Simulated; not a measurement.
## Is NbSnGe in the AlB2 type a stable metal?

The plan: relax NbSnGe in the AlB2 type, check its phonons, and, if the lattice is stable, compute its Eliashberg function and ρ(T).

Calculated with an electronic-structure code; DFT PBE, scalar-relativistic, plane waves, PAW; PAW set soft_1.

The structure was built from a prototype and need not be the compound's stable phase.

## Step 1: Starting point

It takes space group P-6m2 (No. 187, hexagonal). Conventional cell: a = 4.204 Å, b = 4.204 Å, c = 4.414 Å, α = 90.00°, β = 90.00°, γ = 120.00°. Nearest to Nb lie 6 Ge at 3.28 Å and 6 Sn at 3.28 Å. Ge has 3 Sn at 2.43 Å and 6 Nb at 3.28 Å nearest. Sn has 3 Ge at 2.43 Å and 6 Nb at 3.28 Å nearest. Farther neighbours are not listed.

As a file:

```cif
data_structure
_symmetry_space_group_name_H-M 'P-6m2'
_symmetry_Int_Tables_number 187
_cell_length_a 4.2041
_cell_length_b 4.2041
_cell_length_c 4.4143
_cell_angle_alpha 90.000
_cell_angle_beta 90.000
_cell_angle_gamma 120.000
_cell_volume 67.57
loop_
_atom_site_label
_atom_site_type_symbol
_atom_site_symmetry_multiplicity
_atom_site_Wyckoff_symbol
_atom_site_fract_x
_atom_site_fract_y
_atom_site_fract_z
_atom_site_occupancy
Nb1 Nb 1 a 0.00000 0.00000 0.00000 1
Ge1 Ge 1 d 0.33333 0.66667 0.50000 1
Sn1 Sn 1 f 0.66667 0.33333 0.50000 1
```

## Step 2: Relaxation

The structure is brought to rest under this functional.

input.yaml reads:

```yaml
crystal:
  lattice:
    - [4.20412, 0.0, 0.0]
    - [-2.10206, 3.64087, 0.0]
    - [0.0, 0.0, 4.41432]
  atoms:
    - { symbol: Nb, position: [0.0, 0.0, 0.0] }
    - { symbol: Ge, position: [0.33333333, 0.66666667, 0.5] }
    - { symbol: Sn, position: [0.66666667, 0.33333333, 0.5] }
kpoints:
  mp_grid: { grid: [9, 9, 8] }
hamiltonian:
  xc: pbe
  pseudopotentials: { kind: paw, paw: { folder: soft_1 } }
scf:
  occupations: { method: gaussian, width: 0.1 }
output:
  forces: true
  stress: true
  eigenvalues: true
relax:
  adjacent_minimum: "off"
  f_tol: 0.005
  max_steps: 80
  cell: { stress_tol: 0.05 }
```

Command:

```
dft run input.yaml --threads 4 --pin off --max-ram 12288MiB --backend cpu --events-out ev --progress --plain --runs-dir out
```

Numbers of over 12 decimals in the logs are rounded to 6 here.

The log of the run:

```text
Engine: dft, x86_64-unknown-linux-gnu
Pseudopotentials: kind: paw
Pseudopotential: Nb, paw, valence charge 13, recommended cutoff 420 eV (normal), soft_1/Nb.paw
Pseudopotential: Ge, paw, valence charge 14, recommended cutoff 420 eV (normal), soft_1/Ge.paw
Pseudopotential: Sn, paw, valence charge 14, recommended cutoff 420 eV (normal), soft_1/Sn.paw
Functional definition: PBE
  parameter kappa = 0.804
  parameter beta = 0.066725
  exchange = pbe_x(kappa = kappa, mu = beta*pi^2/3)
  correlation = pbe_c(beta = beta)
Crystal: 3 atoms, lattice volume = 67.568 Å³
Basis set: ecut = 420 eV, 1293 PW (Γ), exchange–correlation on 60×60×60 points (8 copies of the dense FFT grid, shifted against one another)
Bands: 25, of which v1, the nominal top of the filled ones, is band 21 counted from 1 (20 counted from 0)
Symmetry: 12 space group operations
Space group: P-6m2 (ITA 187), of the structure as read, at distance tolerance 4.1e-5 Å
k-points: 60 of 648 (time reversal used)
Non-local potential: Nb, projectors of the file, l = 0: 3, l = 1: 2, l = 2: 2, l = 3: 1
Non-local potential: Ge, projectors of the file, l = 0: 2, l = 1: 2, l = 2: 3, l = 3: 1
Non-local potential: Sn, projectors of the file, l = 0: 2, l = 1: 2, l = 2: 2, l = 3: 1
PAW form: soft (Blöchl's): semilocal exchange-correlation on the pseudo side does not see the compensation charge
PAW one-centre angular grid: Nb, 590 points (default); XC on 64 Gauss nodes
PAW one-centre angular grid: Ge, 590 points (default); XC on 64 Gauss nodes
PAW one-centre angular grid: Sn, 590 points (default); XC on 64 Gauss nodes
Initial density: superposition of atomic densities (chi_scale 0.1, normalization cell, long waves kept (reshape's long-wave potential 0.00 eV rms))
Initial wavefunctions: pseudopotential atomic-orbital guess
Functional: x = pbe(κ = 0.804, μ = 0.219515), c = pbe(β = 0.066725)
SCF iter   1: F=—  HF=-14868.177330 eV  |F-HF|=—  |Δ(HF+E_count)|=         —  Δρ=3.82e-2  dr2=1.77e0  ethr=3.10e-3  ⟨swp⟩=6.0  Hψ=7274  notcnv=0
preconditioner: auto → Kerker (q_TF=auto, 2.510 Å⁻¹)  [metal: Δε(μ)=0.005 eV  Ē_g=17.063 eV  σ=0.100 eV  W_gap=0.03  n_scr=20 (ndim 8)  ℏωp=26.0 eV  f_vac=0.000  D(μ)=4.77/eV (n_scr^D=58)]
SCF iter   2: F=—  HF=-14867.860462 eV  |F-HF|=—  |Δ(HF+E_count)|=   3.17e-1  Δρ=1.67e-2  dr2=1.88e-1  ethr=3.10e-3  ⟨swp⟩=2.0  Hψ=2240  notcnv=0  defer=2
SCF iter   3: F=—  HF=-14867.829095 eV  |F-HF|=—  |Δ(HF+E_count)|=   3.14e-2  Δρ=7.77e-3  dr2=3.63e-2  ethr=4.58e-4  ⟨swp⟩=2.9  Hψ=2601  notcnv=0  defer=2
SCF iter   4: F=—  HF=-14867.824302 eV  |F-HF|=—  |Δ(HF+E_count)|=   4.79e-3  Δρ=1.06e-3  dr2=1.15e-3  ethr=8.85e-5  ⟨swp⟩=3.0  Hψ=2674  notcnv=0  defer=2
SCF iter   5: F=—  HF=-14867.823990 eV  |F-HF|=—  |Δ(HF+E_count)|=   3.13e-4  Δρ=5.39e-4  dr2=1.90e-4  ethr=2.81e-6  ⟨swp⟩=2.0  Hψ=2476  notcnv=0  defer=2
SCF iter   6: F=—  HF=-14867.823941 eV  |F-HF|=—  |Δ(HF+E_count)|=   4.89e-5  Δρ=1.82e-4  dr2=3.23e-5  ethr=4.63e-7  ⟨swp⟩=2.0  Hψ=2495  notcnv=0  defer=2
SCF iter   7: F=—  HF=-14867.823960 eV  |F-HF|=—  |Δ(HF+E_count)|=   1.94e-5  Δρ=6.04e-5  dr2=4.42e-6  ethr=7.88e-8  ⟨swp⟩=2.0  Hψ=2465  notcnv=0  defer=2
SCF iter   8: F=—  HF=-14867.823960 eV  |F-HF|=—  |Δ(HF+E_count)|=   2.24e-7  Δρ=1.54e-5  dr2=2.45e-7  ethr=1.08e-8  ⟨swp⟩=2.0  Hψ=1877  notcnv=0  defer=2
SCF iter   9: F=-14867.823960 eV  HF=-14867.823960 eV  |F-HF|=2.42e-8  |Δ(HF+E_count)|=   2.57e-9  Δρ=4.67e-6  dr2=2.81e-8  ethr=2.44e-10  ⟨swp⟩=5.8  Hψ=5886  notcnv=0
SCF 1 converged in 9 iterations: F = -14867.823960 eV  dr2 = 2.81e-8
  greatest PAW one-centre occupation: 0.998 electrons in one spin orbital (limit 2), on the Ge atom at site 1 (counted from 0), in its partial waves of l = 2
relax step   1: F+E_penalty+E_count = -14867.82395978 eV  Δ(F+E_penalty+E_count) = +0.000e0 eV  max|allowed force component| = 4.318e-17 eV/Å  Δτ_max = 0.0000 Å  P = +3.576 GPa  Ω = 67.568 Å³  (9 SCF iters, dr2 threshold 1.00e-7 eV, accepted)
Crystal: 3 atoms, lattice volume = 67.928 Å³
Basis set: ecut = 420 eV, 1317 PW (Γ), exchange–correlation on 60×60×60 points (8 copies of the dense FFT grid, shifted against one another)
Initial density: handed on by an earlier stage of this run
Initial wavefunctions: those handed on with the density
iter 1 solved again at ethr=4.76e-5 eV; its pass at ethr=3.10e-3 eV (dr2=1.95e-2 eV) is discarded
SCF iter   1: F=—  HF=-14868.429179 eV  |F-HF|=—  |Δ(HF+E_count)|=         —  Δρ=5.50e-3  dr2=1.91e-2  ethr=4.76e-5  ⟨swp⟩=1.6  Hψ=8912  notcnv=0
preconditioner: auto → Kerker (q_TF=auto, 2.508 Å⁻¹)  [metal: Δε(μ)=0.019 eV  Ē_g=17.174 eV  σ=0.100 eV  W_gap=0.10  n_scr=20 (ndim 8)  ℏωp=25.9 eV  f_vac=0.000  D(μ)=3.86/eV (n_scr^D=28)]
SCF iter   2: F=—  HF=-14868.427378 eV  |F-HF|=—  |Δ(HF+E_count)|=   1.80e-3  Δρ=3.19e-3  dr2=5.71e-3  ethr=4.66e-5  ⟨swp⟩=1.8  Hψ=1600  notcnv=0
SCF iter   3: F=—  HF=-14868.426956 eV  |F-HF|=—  |Δ(HF+E_count)|=   4.22e-4  Δρ=1.22e-3  dr2=1.50e-3  ethr=1.39e-5  ⟨swp⟩=1.1  Hψ=1508  notcnv=0
SCF iter   4: F=—  HF=-14868.426751 eV  |F-HF|=—  |Δ(HF+E_count)|=   2.05e-4  Δρ=2.94e-4  dr2=7.63e-5  ethr=3.67e-6  ⟨swp⟩=2.5  Hψ=2588  notcnv=0
SCF iter   5: F=—  HF=-14868.426733 eV  |F-HF|=—  |Δ(HF+E_count)|=   1.75e-5  Δρ=1.47e-4  dr2=2.41e-5  ethr=1.86e-7  ⟨swp⟩=2.0  Hψ=2475  notcnv=0
SCF iter   6: F=—  HF=-14868.426726 eV  |F-HF|=—  |Δ(HF+E_count)|=   7.18e-6  Δρ=5.10e-5  dr2=3.34e-6  ethr=5.87e-8  ⟨swp⟩=2.0  Hψ=2451  notcnv=0
SCF iter   7: F=-14868.426725 eV  HF=-14868.426726 eV  |F-HF|=3.14e-8  |Δ(HF+E_count)|=   5.58e-7  Δρ=1.40e-5  dr2=1.52e-7  ethr=7.32e-10  ⟨swp⟩=3.6  Hψ=6131  notcnv=0
SCF 2 converged in 7 iterations: F = -14868.426725 eV  dr2 = 1.52e-7
relax step   2: F+E_penalty+E_count = -14868.42672549 eV  Δ(F+E_penalty+E_count) = -6.028e-1 eV  max|allowed force component| = 1.403e-16 eV/Å  Δτ_max = 0.0000 Å  P = +0.259 GPa  Ω = 67.928 Å³  energy of the carried Pulay correction = -1.053e-4 eV  (7 SCF iters, dr2 threshold 3.00e-7 eV, accepted)
Crystal: 3 atoms, lattice volume = 66.512 Å³
Basis set: ecut = 420 eV, 1315 PW (Γ), exchange–correlation on 60×60×60 points (8 copies of the dense FFT grid, shifted against one another)
iter 1 solved again at ethr=2.36e-5 eV; its pass at ethr=3.10e-3 eV (dr2=9.66e-3 eV) is discarded
SCF iter   1: F=—  HF=-14868.863511 eV  |F-HF|=—  |Δ(HF+E_count)|=         —  Δρ=3.17e-3  dr2=9.61e-3  ethr=2.36e-5  ⟨swp⟩=1.8  Hψ=8693  notcnv=0
preconditioner: auto → Kerker (q_TF=auto, 2.517 Å⁻¹)  [metal: Δε(μ)=0.013 eV  Ē_g=17.153 eV  σ=0.100 eV  W_gap=0.07  n_scr=20 (ndim 8)  ℏωp=26.2 eV  f_vac=0.000  D(μ)=3.60/eV (n_scr^D=26)]
[...]
relax step   3: F+E_penalty+E_count = -14868.86122094 eV  Δ(F+E_penalty+E_count) = -4.345e-1 eV  max|allowed force component| = 3.146e-16 eV/Å  Δτ_max = 0.0000 Å  P = -0.367 GPa  Ω = 66.512 Å³  energy of the carried Pulay correction = +5.351e-5 eV  (7 SCF iters, dr2 threshold 3.00e-7 eV, accepted)
[... from here on, the SCF cycles and remarks between the steps are left out ...]
relax step   4: F+E_penalty+E_count = -14869.23785529 eV  Δ(F+E_penalty+E_count) = -3.766e-1 eV  max|allowed force component| = 2.560e-16 eV/Å  Δτ_max = 0.0000 Å  P = -0.394 GPa  Ω = 64.780 Å³  energy of the carried Pulay correction = +2.664e-4 eV  (6 SCF iters, dr2 threshold 3.00e-7 eV, accepted)
relax step   5: F+E_penalty+E_count = -14869.60489344 eV  Δ(F+E_penalty+E_count) = -3.670e-1 eV  max|allowed force component| = 1.110e-16 eV/Å  Δτ_max = 0.0000 Å  P = -0.318 GPa  Ω = 62.928 Å³  energy of the carried Pulay correction = +5.054e-4 eV  (7 SCF iters, dr2 threshold 3.00e-7 eV, accepted)
relax step   6: F+E_penalty+E_count = -14869.94881198 eV  Δ(F+E_penalty+E_count) = -3.439e-1 eV  max|allowed force component| = 1.604e-16 eV/Å  Δτ_max = 0.0000 Å  P = +0.382 GPa  Ω = 60.876 Å³  energy of the carried Pulay correction = +7.856e-4 eV  (7 SCF iters, dr2 threshold 3.00e-7 eV, accepted)
relax step   7: F+E_penalty+E_count = -14870.36908255 eV  Δ(F+E_penalty+E_count) = -4.203e-1 eV  max|allowed force component| = 1.665e-16 eV/Å  Δτ_max = 0.0000 Å  P = +1.502 GPa  Ω = 58.952 Å³  energy of the carried Pulay correction = +1.054e-3 eV  (7 SCF iters, dr2 threshold 3.00e-7 eV, accepted)
relax step   8: F+E_penalty+E_count = -14870.73941868 eV  Δ(F+E_penalty+E_count) = -3.703e-1 eV  max|allowed force component| = 1.264e-16 eV/Å  Δτ_max = 0.0000 Å  P = +4.451 GPa  Ω = 56.928 Å³  energy of the carried Pulay correction = +1.350e-3 eV  (6 SCF iters, dr2 threshold 3.00e-7 eV, accepted)
relax step   9: F+E_penalty+E_count = -14870.83190395 eV  Δ(F+E_penalty+E_count) = -9.249e-2 eV  max|allowed force component| = 7.093e-17 eV/Å  Δτ_max = 0.0000 Å  P = -1.184 GPa  Ω = 60.036 Å³  energy of the carried Pulay correction = +7.885e-4 eV  (7 SCF iters, dr2 threshold 3.00e-7 eV, accepted)
relax step  10: F+E_penalty+E_count = -14870.84481325 eV  Δ(F+E_penalty+E_count) = -1.291e-2 eV  max|allowed force component| = 1.203e-16 eV/Å  Δτ_max = 0.0000 Å  P = +0.249 GPa  Ω = 59.106 Å³  energy of the carried Pulay correction = +9.516e-4 eV  (6 SCF iters, dr2 threshold 3.00e-7 eV, accepted)
relax step  11: F+E_penalty+E_count = -14870.84464690 eV  Δ(F+E_penalty+E_count) = +1.663e-4 eV  max|allowed force component| = 1.172e-16 eV/Å  Δτ_max = 0.0000 Å  P = -0.379 GPa  Ω = 59.421 Å³  energy of the carried Pulay correction = +9.014e-4 eV  (5 SCF iters, dr2 threshold 3.00e-7 eV, rejected (line search))
relax step  12: F+E_penalty+E_count = -14870.84500977 eV  Δ(F+E_penalty+E_count) = -1.965e-4 eV  max|allowed force component| = 8.018e-17 eV/Å  Δτ_max = 0.0000 Å  P = -0.002 GPa  Ω = 59.228 Å³  energy of the carried Pulay correction = +9.325e-4 eV  (9 SCF iters, accepted)
relax step  13: F+E_penalty+E_count = -14870.85822201 eV  Δ(F+E_penalty+E_count) = -1.321e-2 eV  max|allowed force component| = 5.243e-17 eV/Å  Δτ_max = 0.0000 Å  P = +0.355 GPa  Ω = 59.228 Å³  stress off target by 5.35e-1 GPa  SCF on the basis re-selected at this cell (its energy is not comparable with the rows above)  (8 SCF iters)
relax step  14: F+E_penalty+E_count = -14870.85864609 eV  Δ(F+E_penalty+E_count) = -4.241e-4 eV  max|allowed force component| = 2.467e-17 eV/Å  Δτ_max = 0.0000 Å  P = +0.025 GPa  Ω = 59.441 Å³  energy of the carried Pulay correction = -3.077e-5 eV  (4 SCF iters, dr2 threshold 3.00e-7 eV, accepted)
iter 1 solved again at ethr=6.74e-9 eV; its pass at ethr=3.10e-3 eV (dr2=2.77e-6 eV) is discarded
SCF iter   1: F=—  HF=-14870.858662 eV  |F-HF|=—  |Δ(HF+E_count)|=         —  Δρ=4.65e-5  dr2=8.41e-8  ethr=6.74e-9  ⟨swp⟩=4.0  Hψ=12096  notcnv=0
preconditioner: auto → Kerker (q_TF=auto, 2.565 Å⁻¹)  [metal: Δε(μ)=0.067 eV  Ē_g=17.623 eV  σ=0.100 eV  W_gap=0.36  n_scr=14 (ndim 8)  ℏωp=27.7 eV  f_vac=0.000  D(μ)=2.17/eV (n_scr^D=14)]
SCF iter   2: F=—  HF=-14870.858673 eV  |F-HF|=—  |Δ(HF+E_count)|=   1.06e-5  Δρ=2.37e-5  dr2=2.99e-8  ethr=2.05e-10  ⟨swp⟩=2.0  Hψ=2443  notcnv=0
SCF iter   3: F=—  HF=-14870.858673 eV  |F-HF|=—  |Δ(HF+E_count)|=   8.77e-7  Δρ=9.85e-6  dr2=9.56e-9  ethr=7.29e-11  ⟨swp⟩=1.0  Hψ=1500  notcnv=0
SCF iter   4: F=—  HF=-14870.858674 eV  |F-HF|=—  |Δ(HF+E_count)|=   1.61e-7  Δρ=1.82e-6  dr2=3.97e-10  ethr=2.33e-11  ⟨swp⟩=2.5  Hψ=2279  notcnv=0
SCF iter   5: F=-14870.858674 eV  HF=-14870.858674 eV  |F-HF|=7.64e-11  |Δ(HF+E_count)|=   5.56e-9  Δρ=2.53e-7  dr2=1.66e-11  ethr=1.00e-12  ⟨swp⟩=4.8  Hψ=7510  notcnv=0
SCF 15 converged in 5 iterations: F = -14870.858674 eV  dr2 = 1.66e-11
relax step  15: F+E_penalty+E_count = -14870.85867360 eV  Δ(F+E_penalty+E_count) = -2.751e-5 eV  max|allowed force component| = 1.234e-17 eV/Å  Δτ_max = 0.0000 Å  P = +0.025 GPa  Ω = 59.441 Å³  stress off target by 3.73e-2 GPa  SCF on the basis re-selected at this cell (its energy is not comparable with the rows above)  (5 SCF iters)
basis re-selected at this cell: Δ(F+E_penalty+E_count) = -2.751e-5 eV, ΔP = +0.000 GPa vs the last step (what re-selecting the basis moved, of the pressure what is left beyond the Pulay correction that the steps carried, after the strain that the cell walked since its last selection, with what the two solves' SCF thresholds leave and, on support functions, any second-order correction that the steps lacked; it is no m [...]
SCF converged after 5 iterations
Free energy (F): -14870.858674 eV
Harris-Foulkes:  -14870.858674 eV  (|F-HF|=7.64e-11)
Internal energy: -14870.847829 eV  (E = F + TS)
E sigma→0 (E₀):  -14870.853251 eV
Entropy (-TS):   -0.010844 eV (-3.615 meV/atom)
Fermi energy:    14.506750 eV
--- Per-component energies (eV) ---
  E_band       = -221.112954
  E_kinetic    = 631.628380
  E_local      = -3430.545799  (includes V_loc(G=0)·N_el)
  E_nonlocal   = 456.735999
  E_hartree    = 1597.461076
  E_xc         = -363.033667
  E_vxc        = -345.764295  (∫ρ·V_xc dr)
  E_paw        = -9462.775088  (= ΣΔE_a)
  E_vpaw       = -728.089681  (= ΣTr[D̂ρ^β])
  E_aug_tail   = 0.000360  (compensation charges beyond the density's cutoff)
  E_ewald      = -4300.319091
  E_smearing   = -0.010844  (= −TS)
  E_closure    = 0.000000  (closes the sum)
  Σ components = -14870.858674   (vs F -14870.858674, Δ=0.00e0)
--- Forces (eV/Å), atoms counted from 1 ---
  atom   1  Nb    -0.00000000     0.00000000     0.00000000
  atom   2  Ge     0.00000000     0.00000000     0.00000000
  atom   3  Sn     0.00000000     0.00000000     0.00000000
  max |Σ_I F_I| component: 1.85e-17 eV/Å
--- Stress (GPa, compression-positive) ---
        0.037254       0.000000       0.000000
        0.000000       0.037254       0.000000
        0.000000       0.000000       0.001893
  P = ⅓ Tr σ = 0.0255 GPa (0.255 kbar)
--- Band table (eV; the first three rows and the last of 60) ---
  k-point 0: bands = [... 17 lower, 9.8792, 11.9044, 14.0663, 14.0663, 16.7942, 16.7942, 17.5283, 17.5283]
  k-point 1: bands = [... 17 lower, 10.1723, 12.4643, 13.7076, 13.7076, 17.0264, 17.0264, 17.4040, 17.4618]
  k-point 2: bands = [... 17 lower, 11.0251, 12.7927, 12.9169, 12.9169, 15.5976, 16.9020, 16.9020, 17.9472]
  k-point 59: bands = [... 17 lower, 10.5742, 11.9478, 13.6578, 14.3698, 14.4508, 15.5261, 15.5953, 18.9294]
--- Relaxed structure (13 steps of the walk, 12 accepted, 2 SCFs on fresh bases) ---
  F+E_penalty+E_count = -14870.85867360 eV   max|allowed force component| = 1.234e-17 eV/Å   (the final SCF, on the basis selected at the relaxed cell)
  cell:  # Å, volume = 59.4413 Å³
    - [4.911466, 0, 0.0]
    - [-2.455733, 4.253454, 0.0]
    - [0.0, 0.0, 2.845347]
  atoms:
    - { symbol: Nb, position: [0, 0, 0.0] }
    - { symbol: Ge, position: [0.333333, 0.666667, 0.500000] }
    - { symbol: Sn, position: [0.666667, 0.333333, 0.500000] }
```

The job ended after 66 s (4 threads of Intel Xeon Platinum 8488C (Sapphire Rapids), shared host; peak memory 0.64 GiB; 4.2 min of CPU time).

Relaxation path:

| step | energy less that of the first step (eV) | largest force component (eV/Å) | pressure (GPa) | volume (Å³) |
| --- | --- | --- | --- | --- |
| 1 | 0.0000 | 0.0000 | 3.58 | 67.57 |
| 2 | -0.6028 | 0.0000 | 0.26 | 67.93 |
| 3 | -1.0373 | 0.0000 | -0.37 | 66.51 |
| 4 | -1.4139 | 0.0000 | -0.39 | 64.78 |
| 5 | -1.7809 | 0.0000 | -0.32 | 62.93 |
| 6 | -2.1249 | 0.0000 | 0.38 | 60.88 |
| 7 | -2.5451 | 0.0000 | 1.50 | 58.95 |
| 8 | -2.9155 | 0.0000 | 4.45 | 56.93 |
| 9 | -3.0079 | 0.0000 | -1.18 | 60.04 |
| 10 | -3.0209 | 0.0000 | 0.25 | 59.11 |
| 11 | -3.0207 | 0.0000 | -0.38 | 59.42 |
| 12 | -3.0210 | 0.0000 | 0.00 | 59.23 |
| 13* | -3.0343 | 0.0000 | 0.35 | 59.23 |
| 14 | -3.0347 | 0.0000 | 0.03 | 59.44 |
| 15* | -3.0347 | 0.0000 | 0.03 | 59.44 |

Relaxation steps marked * repeat the geometry before them on a plane-wave basis chosen anew for their cell, so energy and pressure can jump there. Relaxation step 11 was tried and not accepted.

Forces are held to the 12 operations that the run works with; a distortion that breaks them can't arise in this run.

```
     cell as run  before  after   change
           a (Å)   4.204  4.911  +16.8 %
           b (Å)   4.204  4.911  +16.8 %
           c (Å)   4.414  2.845  -35.5 %
volume (Å³/atom)   22.52  19.81  -12.0 %
```

Final coordinates:

```
Nb Ge Sn
1.0
     4.91147    0.00000    0.00000
    -2.45573    4.25345    0.00000
     0.00000    0.00000    2.84535
Nb Ge Sn
1 1 1
Direct
  0.00000 0.00000 0.00000
  0.33333 0.66667 0.50000
  0.66667 0.33333 0.50000
```

This step gave:

```
pressure          : 0.02547 GPa
volume per atom   : 19.81 Å³/atom
metallic on mesh  : yes
gap on the k-mesh : 0 eV
```

The largest force is now zero by symmetry and the largest stress component 0.037 GPa.

## Step 3: Relaxation

The relaxation is repeated from the new cell as a check.

input.yaml, the sections that differ from step 2:

```yaml
crystal:
  lattice:
    - [4.9114657382, 0.0, 0.0]
    - [-2.4557328691, 4.2534540991, 0.0]
    - [0.0, 0.0, 2.8453466654]
  atoms:
    - { symbol: Nb, position: [0.0, 0.0, 0.0] }
    - { symbol: Ge, position: [0.3333333333, 0.6666666667, 0.5] }
    - { symbol: Sn, position: [0.6666666667, 0.3333333333, 0.5] }
kpoints:
  mp_grid: { grid: [9, 9, 10] }
# hamiltonian, scf, output, relax: as in step 2
```

The log of the run:

```text
[the first part of the log is left out]
  E_vxc        = -345.780339  (∫ρ·V_xc dr)
  E_paw        = -9463.069616  (= ΣΔE_a)
  E_vpaw       = -728.607501  (= ΣTr[D̂ρ^β])
  E_aug_tail   = 0.000361  (compensation charges beyond the density's cutoff)
  E_ewald      = -4303.122543
  E_smearing   = -0.009975  (= −TS)
  E_closure    = 0.000000  (closes the sum)
  Σ components = -14870.865754   (vs F -14870.865754, Δ=0.00e0)
[...]
--- Stress (GPa, compression-positive) ---
        0.000152      -0.000000       0.000000
       -0.000000       0.000152       0.000000
        0.000000       0.000000      -0.001009
  P = ⅓ Tr σ = -0.0002 GPa (-0.002 kbar)
--- Band table (eV; the first three rows and the last of 72) ---
[...]
--- Relaxed structure (5 steps of the walk, 4 accepted, 1 SCFs on fresh bases) ---
[...]
cell:  # Å, volume = 59.3109 Å³
    - [4.921839, 0.0, 0.0]
    - [-2.460920, 4.262438, 0.0]
    - [0.0, 0.0, 2.827151]
  atoms:
    - { symbol: Nb, position: [0, 0, 0.0] }
    - { symbol: Ge, position: [0.333333, 0.666667, 0.500000] }
    - { symbol: Sn, position: [0.666667, 0.333333, 0.500000] }
```

Wall time 22 s (4 threads); peak memory 0.65 GiB.

The steps of the relaxation:

```
step  energy less that of the first step (eV)  largest force component (eV/Å)  pressure (GPa)  volume (Å³)
   1                                   0.0000                          0.0000           -0.34        59.44
   2                                   0.0000                          0.0000            0.55        59.08
   3                                  -0.0022                          0.0000           -0.09        59.36
   4                                  -0.0022                          0.0000            0.05        59.28
   5                                  -0.0022                          0.0000            0.00        59.31
   6                                  -0.0022                          0.0000            0.00        59.31
```

The log counts 1 steps on a newly chosen plane-wave basis, not all of them marked here; energy and pressure can jump at such steps. Relaxation step 2 was tried and not accepted.

```
conventional cell, symmetrised  before  after  change
                         a (Å)   4.911  4.922  +0.2 %
                         b (Å)   4.911  4.922  +0.2 %
                         c (Å)   2.845  2.827  -0.6 %
              volume (Å³/atom)   19.81  19.77  -0.2 %
```

Final coordinates:

```xyz
3
Lattice="4.9218 0.0000 0.0000 -2.4609 4.2624 0.0000 0.0000 0.0000 2.8272" Properties=species:S:1:pos:R:3 pbc="T T T"
Nb    0.0000    0.0000    0.0000
Ge    0.0000    2.8416    1.4136
Sn    2.4609    1.4208    1.4136
```

Numbers from this step:

| Item | Value |
| --- | --- |
| pressure | -2.35e-4 GPa |
| volume per atom | 19.77 Å³/atom |

The largest force is now zero by symmetry and the largest stress component 0.0010 GPa.

(Continued in part 2 of 3.)

[Logs are printed without paths, hosts, clocks, repeated set-up lines and the standing remarks that a program may print on its own settings, such as how far it seeks lower states.]

[Hosts, paths, dates, database ids (printed as entryN), source tags and the programs' standing remarks are cut or masked in the printed files.]
